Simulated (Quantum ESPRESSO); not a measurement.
# 2H-MoSSe, 1 layer, stepped through biaxial strain, part 4 of 7

What law, if any, do the results for 2H-MoSSe, 1 layer follow against biaxial strain?

Quantum ESPRESSO 7.5; plane-wave DFT, PBE, GBRV ultrasoft pseudopotentials.

So far. Step 2 (Variable-cell relaxation of the reference):  The last row is no step: it is a fresh SCF in the final cell with a new plane-wave basis, +0 meV from the row before. Step 3 (Relaxation with pw.x, -4 %): The relaxation lowers the energy by 14 meV an atom.

## (6) Bands along a path, -4 %

Bands along a path place the edges.

m0.bands.in

```
&control
  prefix = 'm0.bands'
  outdir = './out'
  pseudo_dir = './pseudo'
  calculation = 'bands'
  tefield = .true.
  dipfield = .true.
/
&system
  ibrav = 0
  nat = 3
  ntyp = 3
  ecutwfc = 40
  ecutrho = 200
  occupations = 'smearing'
  smearing = 'fd'
  degauss = 0.002
  edir = 3
  emaxpos = 0.97
  eopreg = 0.04
  eamp = 0.0
  nbnd = 19
/
&electrons
  conv_thr = 1e-07
  mixing_beta = 0.4
  electron_maxstep = 120
  mixing_mode = 'plain'
/
ATOMIC_SPECIES
  Se  78.9710  se_pbe_v1.uspp.F.UPF
  Mo  95.9500  mo_pbe_v1.uspp.F.UPF
  S   32.0600  s_pbe_v1.4.uspp.F.UPF
CELL_PARAMETERS angstrom
  3.11960051616000 0.00000000000000 0.00000000000000
  -1.55980025760000 2.70165329664000 0.00000000000000
  0.00000000000000 0.00000000000000 18.39307137800000
ATOMIC_POSITIONS crystal
  Se  0.333333333300 0.666666666700 0.409962201000
  Mo  0.000000000000 0.000000000000 0.505309609000
  S   0.333333333300 0.666666666700 0.590811446800
K_POINTS crystal_b
4
  0.0000000000 0.0000000000 0.0000000000 12
  0.5000000000 0.0000000000 0.0000000000 12
  0.3333333333 0.3333333333 0.0000000000 12
  0.0000000000 0.0000000000 0.0000000000 1
```

Run with:

```
cp -r out/m0.scf.save out/m0.bands.save
cp out/m0.scf.xml out/m0.bands.xml
OMP_NUM_THREADS=1 mpirun -n 4 pw.x -nk 4 -in m0.bands.in > m0.bands.out
```

Log:

```text
[banner, memory and clock lines left out]
Program PWSCF v.7.5 starts

          URL

     Presently no symmetry can be used with electric field

     Atomic positions and unit cell read from directory:
     ./out/m0.bands.save/

     G-vector sticks info

     bravais-lattice index     =            0
     lattice parameter (alat)  =       5.8952  a.u.
     unit-cell volume          =    1046.1151 (a.u.)^3
     number of atoms/cell      =            3
     number of atomic types    =            3
     number of electrons       =        26.00
     number of Kohn-Sham states=           19
     kinetic-energy cutoff     =      40.0000  Ry
     charge density cutoff     =     200.0000  Ry
     Exchange-correlation=  SLA  PW   PBX  PBC
                           (   1   4   3   4   0   0   0)

     celldm(1)=   5.895191  celldm(2)=   0.000000  celldm(3)=   0.000000
     celldm(4)=   0.000000  celldm(5)=   0.000000  celldm(6)=   0.000000

     crystal axes: (cart. coord. in units of alat)
               a(1) = (   1.000000   0.000000   0.000000 )
               a(2) = (  -0.500000   0.866025   0.000000 )
               a(3) = (   0.000000   0.000000   5.895970 )

     reciprocal axes: (cart. coord. in units 2 pi/alat)
               b(1) = (  1.000000  0.577350 -0.000000 )
               b(2) = (  0.000000  1.154701  0.000000 )
               b(3) = (  0.000000 -0.000000  0.169607 )

     PseudoPot. # 1 for Se read from file:
     ./pseudo/se_pbe_v1.uspp.F.UPF
     Pseudo is Ultrasoft + core correction, Zval =  6.0
     Generated by new atomic code, or converted to UPF format
     Using radial grid of  877 points,  6 beta functions with:
                l(1) =   0
                l(2) =   0
                l(3) =   1
                l(4) =   1
                l(5) =   2
                l(6) =   2
     Q(r) pseudized with  8 coefficients,  rinner =    1.300   1.300   1.300
                                                       1.300   1.300

     PseudoPot. # 2 for Mo read from file:
     ./pseudo/mo_pbe_v1.uspp.F.UPF
     Pseudo is Ultrasoft + core correction, Zval = 14.0
     Generated by new atomic code, or converted to UPF format
     Using radial grid of  889 points,  6 beta functions with:
                l(1) =   0
                l(2) =   0
                l(3) =   1
                l(4) =   1
                l(5) =   2
                l(6) =   2
     Q(r) pseudized with  6 coefficients,  rinner =    1.000   1.000   1.000
                                                       1.000   1.000

     PseudoPot. # 3 for S  read from file:
     ./pseudo/s_pbe_v1.4.uspp.F.UPF
     Pseudo is Ultrasoft + core correction, Zval =  6.0
     Generated by new atomic code, or converted to UPF format
     Using radial grid of  907 points,  6 beta functions with:
                l(1) =   0
                l(2) =   0
                l(3) =   1
                l(4) =   1
                l(5) =   2
                l(6) =   2
     Q(r) pseudized with  8 coefficients,  rinner =    1.300   1.300   1.300
                                                       1.300   1.300

     atomic species   valence    mass     pseudopotential
     Se                6.00    78.97100     Se( 1.00)
     Mo               14.00    95.95000     Mo( 1.00)
     S                 6.00    32.06000     S ( 1.00)

     No symmetry found

   Cartesian axes

     site n.     atom                  positions (alat units)
         1        Se     tau(   1) = (   0.0000000   0.5773503   2.4171249  )
         2        Mo     tau(   2) = (   0.0000000   0.0000000   2.9792903  )
         3        S      tau(   3) = (   0.0000000   0.5773503   3.4834066  )

     number of k points=    37  Fermi-Dirac smearing, width (Ry)=  0.0020
                       cart. coord. in units 2pi/alat
        k(    1) = (   0.0000000   0.0000000   0.0000000), wk =   0.0540541
        k(    2) = (   0.0416667   0.0240563   0.0000000), wk =   0.0540541
        k(    3) = (   0.0833333   0.0481125   0.0000000), wk =   0.0540541
        k(    4) = (   0.1250000   0.0721688   0.0000000), wk =   0.0540541
        k(    5) = (   0.1666667   0.0962250   0.0000000), wk =   0.0540541
        k(    6) = (   0.2083333   0.1202813   0.0000000), wk =   0.0540541
        k(    7) = (   0.2500000   0.1443376   0.0000000), wk =   0.0540541
        k(    8) = (   0.2916667   0.1683938   0.0000000), wk =   0.0540541
        k(    9) = (   0.3333333   0.1924501   0.0000000), wk =   0.0540541
        k(   10) = (   0.3750000   0.2165064   0.0000000), wk =   0.0540541
        k(   11) = (   0.4166667   0.2405626   0.0000000), wk =   0.0540541
        k(   12) = (   0.4583333   0.2646189   0.0000000), wk =   0.0540541
        k(   13) = (   0.5000000   0.2886751   0.0000000), wk =   0.0540541
        k(   14) = (   0.4861111   0.3127314   0.0000000), wk =   0.0540541
        k(   15) = (   0.4722222   0.3367877   0.0000000), wk =   0.0540541
        k(   16) = (   0.4583333   0.3608439   0.0000000), wk =   0.0540541
        k(   17) = (   0.4444444   0.3849002   0.0000000), wk =   0.0540541
        k(   18) = (   0.4305556   0.4089564   0.0000000), wk =   0.0540541
        k(   19) = (   0.4166667   0.4330127   0.0000000), wk =   0.0540541
        k(   20) = (   0.4027778   0.4570690   0.0000000), wk =   0.0540541
        k(   21) = (   0.3888889   0.4811252   0.0000000), wk =   0.0540541
        k(   22) = (   0.3750000   0.5051815   0.0000000), wk =   0.0540541
        k(   23) = (   0.3611111   0.5292377   0.0000000), wk =   0.0540541
        k(   24) = (   0.3472222   0.5532940   0.0000000), wk =   0.0540541
        k(   25) = (   0.3333333   0.5773503   0.0000000), wk =   0.0540541
        k(   26) = (   0.3055556   0.5292377   0.0000000), wk =   0.0540541
        k(   27) = (   0.2777778   0.4811252   0.0000000), wk =   0.0540541
        k(   28) = (   0.2500000   0.4330127   0.0000000), wk =   0.0540541
        k(   29) = (   0.2222222   0.3849002   0.0000000), wk =   0.0540541
        k(   30) = (   0.1944444   0.3367877   0.0000000), wk =   0.0540541
        k(   31) = (   0.1666667   0.2886751   0.0000000), wk =   0.0540541
        k(   32) = (   0.1388889   0.2405626   0.0000000), wk =   0.0540541
        k(   33) = (   0.1111111   0.1924501   0.0000000), wk =   0.0540541
        k(   34) = (   0.0833333   0.1443376   0.0000000), wk =   0.0540541
        k(   35) = (   0.0555556   0.0962250   0.0000000), wk =   0.0540541
        k(   36) = (   0.0277778   0.0481125   0.0000000), wk =   0.0540541
        k(   37) = (   0.0000000   0.0000000   0.0000000), wk =   0.0540541

     Dense  grid:    49903 G-vectors     FFT dimensions: (  27,  27, 160)

[...]
k = 0.1667 0.0962 0.0000 (  4424 PWs)   bands (ev):

   -60.4248 -34.6348 -34.4293 -34.3412 -13.8634 -12.7703  -4.9896  -2.9770
    -2.4766  -1.6672  -0.9367  -0.9007  -0.2317   2.4170   3.0723   3.1693
     4.0225   5.1876   5.9626

          k = 0.2083 0.1203 0.0000 (  4436 PWs)   bands (ev):

   -60.4190 -34.6236 -34.4837 -34.3537 -13.6312 -12.6451  -4.7910  -3.2903
    -2.8165  -1.7247  -1.1105  -0.9011  -0.3838   2.1717   2.9948   3.1457
     4.1898   5.4981   6.2763

          k = 0.2500 0.1443 0.0000 (  4446 PWs)   bands (ev):

   -60.4128 -34.6116 -34.5415 -34.3670 -13.3650 -12.5030  -4.6631  -3.5641
    -3.1926  -1.8741  -1.3361  -0.7524  -0.5712   2.0910   2.8473   3.3076
     4.3361   5.8678   6.6469

          k = 0.2917 0.1684 0.0000 (  4466 PWs)   bands (ev):

   -60.4066 -34.6011 -34.5973 -34.3803 -13.0769 -12.3515  -4.7079  -3.7979
    -3.5083  -2.0493  -1.5367  -0.7264  -0.5651   2.1525   2.7488   3.5162
     4.4518   6.2885   7.0594

          k = 0.3333 0.1925 0.0000 (  4466 PWs)   bands (ev):

   -60.4007 -34.6519 -34.5882 -34.3927 -12.7840 -12.1995  -4.9335  -4.1246
    -3.6125  -2.2142  -1.6921  -0.7836  -0.3879   2.3131   2.7109   3.7290
     4.5359   6.7411   7.4715

          k = 0.3750 0.2165 0.0000 (  4474 PWs)   bands (ev):

   -60.3957 -34.6971 -34.5785 -34.4033 -12.5094 -12.0576  -5.2379  -4.4505
    -3.6514  -2.3523  -1.8032  -0.7243  -0.2468   2.5314   2.7299   3.9089
     4.5920   7.1645   7.4937

          k = 0.4167 0.2406 0.0000 (  4460 PWs)   bands (ev):

   -60.3918 -34.7316 -34.5711 -34.4114 -12.2825 -11.9372  -5.5290  -4.7008
    -3.6991  -2.4555  -1.8771  -0.5947  -0.1511   2.7671   2.7841   4.0312
     4.6260   6.9066   7.6015

          k = 0.4583 0.2646 0.0000 (  4474 PWs)   bands (ev):

   -60.3894 -34.7531 -34.5664 -34.4165 -12.1341 -11.8521  -5.7367  -4.8559
    -3.7419  -2.5189  -1.9193  -0.4730  -0.0981   2.8386   2.9647   4.0907
     4.6436   6.5158   7.8585

          k = 0.5000 0.2887 0.0000 (  4488 PWs)   bands (ev):

   -60.3886 -34.7605 -34.5648 -34.4182 -12.0832 -11.8202  -5.8119  -4.9084
    -3.7588  -2.5403  -1.9330  -0.4242  -0.0815   2.8611   3.0462   4.1053
     4.6489   6.3672   7.9629

          k = 0.4861 0.3127 0.0000 (  4478 PWs)   bands (ev):

   -60.3885 -34.7594 -34.5646 -34.4204 -12.0787 -11.8167  -5.8004  -4.9089
    -3.7535  -2.5597  -1.9255  -0.5106  -0.0467   2.8444   3.0728   4.1263
     4.5911   6.3783   8.0449

          k = 0.4722 0.3368 0.0000 (  4480 PWs)   bands (ev):

   -60.3882 -34.7563 -34.5641 -34.4269 -12.0653 -11.8063  -5.7662  -4.9110
    -3.7383  -2.6121  -1.9075  -0.7139   0.0081   2.8097   3.1343   4.1879
     4.4365   6.4088   8.2684

          k = 0.4583 0.3608 0.0000 (  4476 PWs)   bands (ev):

   -60.3878 -34.7511 -34.5633 -34.4373 -12.0437 -11.7894  -5.7097  -4.9160
    -3.7143  -2.6840  -1.8880  -0.9841   0.0493   2.7715   3.2091   4.2207
     4.2908   6.4542   8.4729

          k = 0.4444 0.3849 0.0000 (  4480 PWs)   bands (ev):

   -60.3872 -34.7439 -34.5622 -34.4515 -12.0148 -11.7668  -5.6321  -4.9255
    -3.6836  -2.7617  -1.8746  -1.2988   0.0769   2.7317   3.2850   3.9919
     4.4191   6.5122   8.6141

          k = 0.4306 0.4090 0.0000 (  4474 PWs)   bands (ev):

   -60.3865 -34.7348 -34.5609 -34.4688 -11.9801 -11.7395  -5.5351  -4.9412
    -3.6495  -2.8332  -1.8735  -1.6395   0.0980   2.6882   3.3499   3.7743
     4.5733   6.5825   8.7471

          k = 0.4167 0.4330 0.0000 (  4486 PWs)   bands (ev):

   -60.3858 -34.7240 -34.5594 -34.4887 -11.9415 -11.7086  -5.4218  -4.9628
    -3.6165  -2.8896  -2.0019  -1.8752   0.1196   2.6385   3.3664   3.6212
     4.7417   6.6652   8.8687

          k = 0.4028 0.4571 0.0000 (  4498 PWs)   bands (ev):

   -60.3850 -34.7115 -34.5579 -34.5104 -11.9011 -11.6759  -5.2992  -4.9849
    -3.5915  -2.9256  -2.3448  -1.9040   0.1472   2.5822   3.2709   3.6051
     4.9128   6.7610   8.9011

          k = 0.3889 0.4811 0.0000 (  4506 PWs)   bands (ev):

   -60.3843 -34.6978 -34.5565 -34.5331 -11.8616 -11.6433  -5.1929  -4.9825
    -3.5871  -2.9399  -2.6619  -1.9425   0.1831   2.5213   3.1398   3.6540
     5.0743   6.8707   8.6482

          k = 0.3750 0.5052 0.0000 (  4492 PWs)   bands (ev):

   -60.3836 -34.6830 -34.5559 -34.5551 -11.8258 -11.6130  -5.1600  -4.8982
    -3.6273  -2.9482  -2.9028  -1.9902   0.2259   2.4613   3.0287   3.7117
     5.2140   6.9956   8.3105

          k = 0.3611 0.5292 0.0000 (  4504 PWs)   bands (ev):

   -60.3831 -34.6679 -34.5774 -34.5542 -11.7968 -11.5877  -5.1770  -4.7583
    -3.7368  -3.0762  -2.9098  -2.0403   0.2695   2.4094   2.9487   3.7635
     5.3209   7.1369   7.9907

          k = 0.3472 0.5533 0.0000 (  4508 PWs)   bands (ev):

   -60.3827 -34.6541 -34.5953 -34.5535 -11.7773 -11.5703  -5.1980  -4.6241
    -3.8805  -3.1367  -2.8890  -2.0813   0.3041   2.3738   2.9018   3.8003
     5.3871   7.2927   7.7171

          k = 0.3333 0.5774 0.0000 (  4488 PWs)   bands (ev):

   -60.3826 -34.6475 -34.6035 -34.5532 -11.7702 -11.5638  -5.2070  -4.5621
    -3.9531  -3.1496  -2.8789  -2.0984   0.3180   2.3612   2.8868   3.8141
     5.4091   7.4153   7.5528

          k = 0.3056 0.5292 0.0000 (  4504 PWs)   bands (ev):

   -60.3832 -34.6639 -34.5801 -34.5544 -11.8036 -11.5937  -5.1606  -4.7272
    -3.7177  -3.1234  -2.9284  -2.0173   0.2544   2.4006   2.9369   3.7537
     5.3303   7.2476   7.8977

          k = 0.2778 0.4811 0.0000 (  4492 PWs)   bands (ev):

   -60.3851 -34.6789 -34.5582 -34.5426 -11.9166 -11.6844  -5.0197  -4.8755
    -3.3768  -3.0737  -2.9801  -1.8059   0.0915   2.4285   3.0516   3.6026
     5.1399   7.3139   8.3196

          k = 0.2500 0.4330 0.0000 (  4494 PWs)   bands (ev):

   -60.3886 -34.6782 -34.5649 -34.5040 -12.1222 -11.8216  -4.9503  -4.6835
    -3.2952  -3.1253  -2.6528  -1.5398  -0.0852   2.3101   3.1650   3.4308
     4.9238   7.5822   8.2604

          k = 0.2222 0.3849 0.0000 (  4482 PWs)   bands (ev):

   -60.3936 -34.6599 -34.5744 -34.4668 -12.4087 -11.9873  -4.8391  -4.2865
    -3.3763  -3.1302  -2.2035  -1.2771  -0.2018   2.0797   3.2109   3.2352
     4.7533   7.4675   8.1589

          k = 0.1944 0.3368 0.0000 (  4472 PWs)   bands (ev):

   -60.3997 -34.6247 -34.5863 -34.4324 -12.7434 -12.1691  -4.6622  -3.8166
    -3.4698  -3.0733  -1.7616  -1.0643  -0.2496   1.8868   3.0085   3.1740
     4.6362   6.8668   7.6189

          k = 0.1667 0.2887 0.0000 (  4470 PWs)   bands (ev):

   -60.4068 -34.6001 -34.5757 -34.4017 -13.0918 -12.3552  -4.5415  -3.5951
    -3.2565  -2.8641  -1.3760  -0.9366  -0.2695   1.8470   2.8439   3.0767
     4.5240   6.2986   7.0649

          k = 0.1389 0.2406 0.0000 (  4458 PWs)   bands (ev):

   -60.4142 -34.6142 -34.5182 -34.3753 -13.4257 -12.5338  -4.6239  -3.4322
    -2.9223  -2.4078  -1.1663  -0.8474  -0.2605   1.9742   2.8315   2.9846
     4.3710   5.8010   6.5724

          k = 0.1111 0.1925 0.0000 (  4446 PWs)   bands (ev):

   -60.4213 -34.6280 -34.4578 -34.3536 -13.7238 -12.6945  -4.8494  -3.1310
    -2.6198  -1.9123  -1.1886  -0.7199  -0.2022   2.2348   2.9445   2.9986
     4.1694   5.3834   6.1551

          k = 0.0833 0.1443 0.0000 (  4424 PWs)   bands (ev):

   -60.4276 -34.6402 -34.4015 -34.3368 -13.9705 -12.8283  -5.0962  -2.7912
    -2.3146  -1.7047  -1.0730  -0.6549  -0.1408   2.6277   3.0132   3.2331
     3.9477   5.0513   5.8223

          k = 0.0556 0.0962 0.0000 (  4424 PWs)   bands (ev):

   -60.4326 -34.6498 -34.3556 -34.3248 -14.1544 -12.9287  -5.3022  -2.4691
    -2.0599  -1.7767  -0.7962  -0.6206  -0.1263   3.1021   3.1787   3.4237
     3.7736   4.8070   5.5805

          k = 0.0278 0.0481 0.0000 (  4423 PWs)   bands (ev):

   -60.4358 -34.6559 -34.3256 -34.3176 -14.2678 -12.9908  -5.4363  -2.2113
    -1.9204  -1.8624  -0.6099  -0.5780  -0.1507   3.3300   3.4361   3.5824
     3.7546   4.6491   5.4334

          k = 0.0000 0.0000 0.0000 (  4383 PWs)   bands (ev):

   -60.4369 -34.6580 -34.3152 -34.3152 -14.3061 -13.0119  -5.4826  -2.0974
    -1.8944  -1.8944  -0.5510  -0.5510  -0.1694   3.4085   3.4085   3.7816
     3.7816   4.5876   5.3837

     XML data file, pseudopotentials, collected wavefunctions

                                        0.00s GPU  (     637 calls)
[key lines of the parts left out:]
Dipole field         -0.0008 Ry au,
```

Elapsed: 16 s, on 4 MPI ranks of Arm Neoverse V2, shared host; peak memory 0.28 GiB.

Band numbers count within the set of bands kept for display. The electronic bands at the labelled points (eV, zero at the highest filled level of the SCF mesh; v1 is the highest filled band, c1 the lowest empty one):

```csv
point,v4,v3,v2,v1,c1,c2,c3,c4
Γ,-2.21,-0.87,-0.87,-0.49,3.09,3.09,3.46,3.46
halfway,-2.19,-1.65,-1.07,-0.89,1.77,2.53,2.99,4.02
M,-2.86,-2.25,-0.74,-0.40,2.54,2.73,3.79,4.33
halfway,-3.21,-2.32,-2.19,-0.20,2.32,3.05,3.30,4.42
K,-3.47,-3.20,-2.42,0.00,2.04,2.57,3.50,5.09
halfway,-3.18,-1.69,-1.25,-0.59,1.53,2.53,2.76,4.21
Γ,-2.21,-0.87,-0.87,-0.49,3.09,3.09,3.46,3.46
```

Along this path the valence top lies at K and the conduction bottom between K and Γ.

(Continued in part 5 of 7.)

[Logs are printed without paths, hosts, clocks, repeated set-up lines and the standing remarks that a program may print on its own settings, such as how far it seeks lower states.]

[Hosts, paths, dates, database ids (printed as entryN), source tags and the programs' standing remarks are cut or masked in the printed files.]

[Maps of the electrostatic potential energy from the unnamed code leave out the sawtooth potential of an applied field or a dipole correction, so their vacuum need not be flat; planar profiles and work functions include it.]
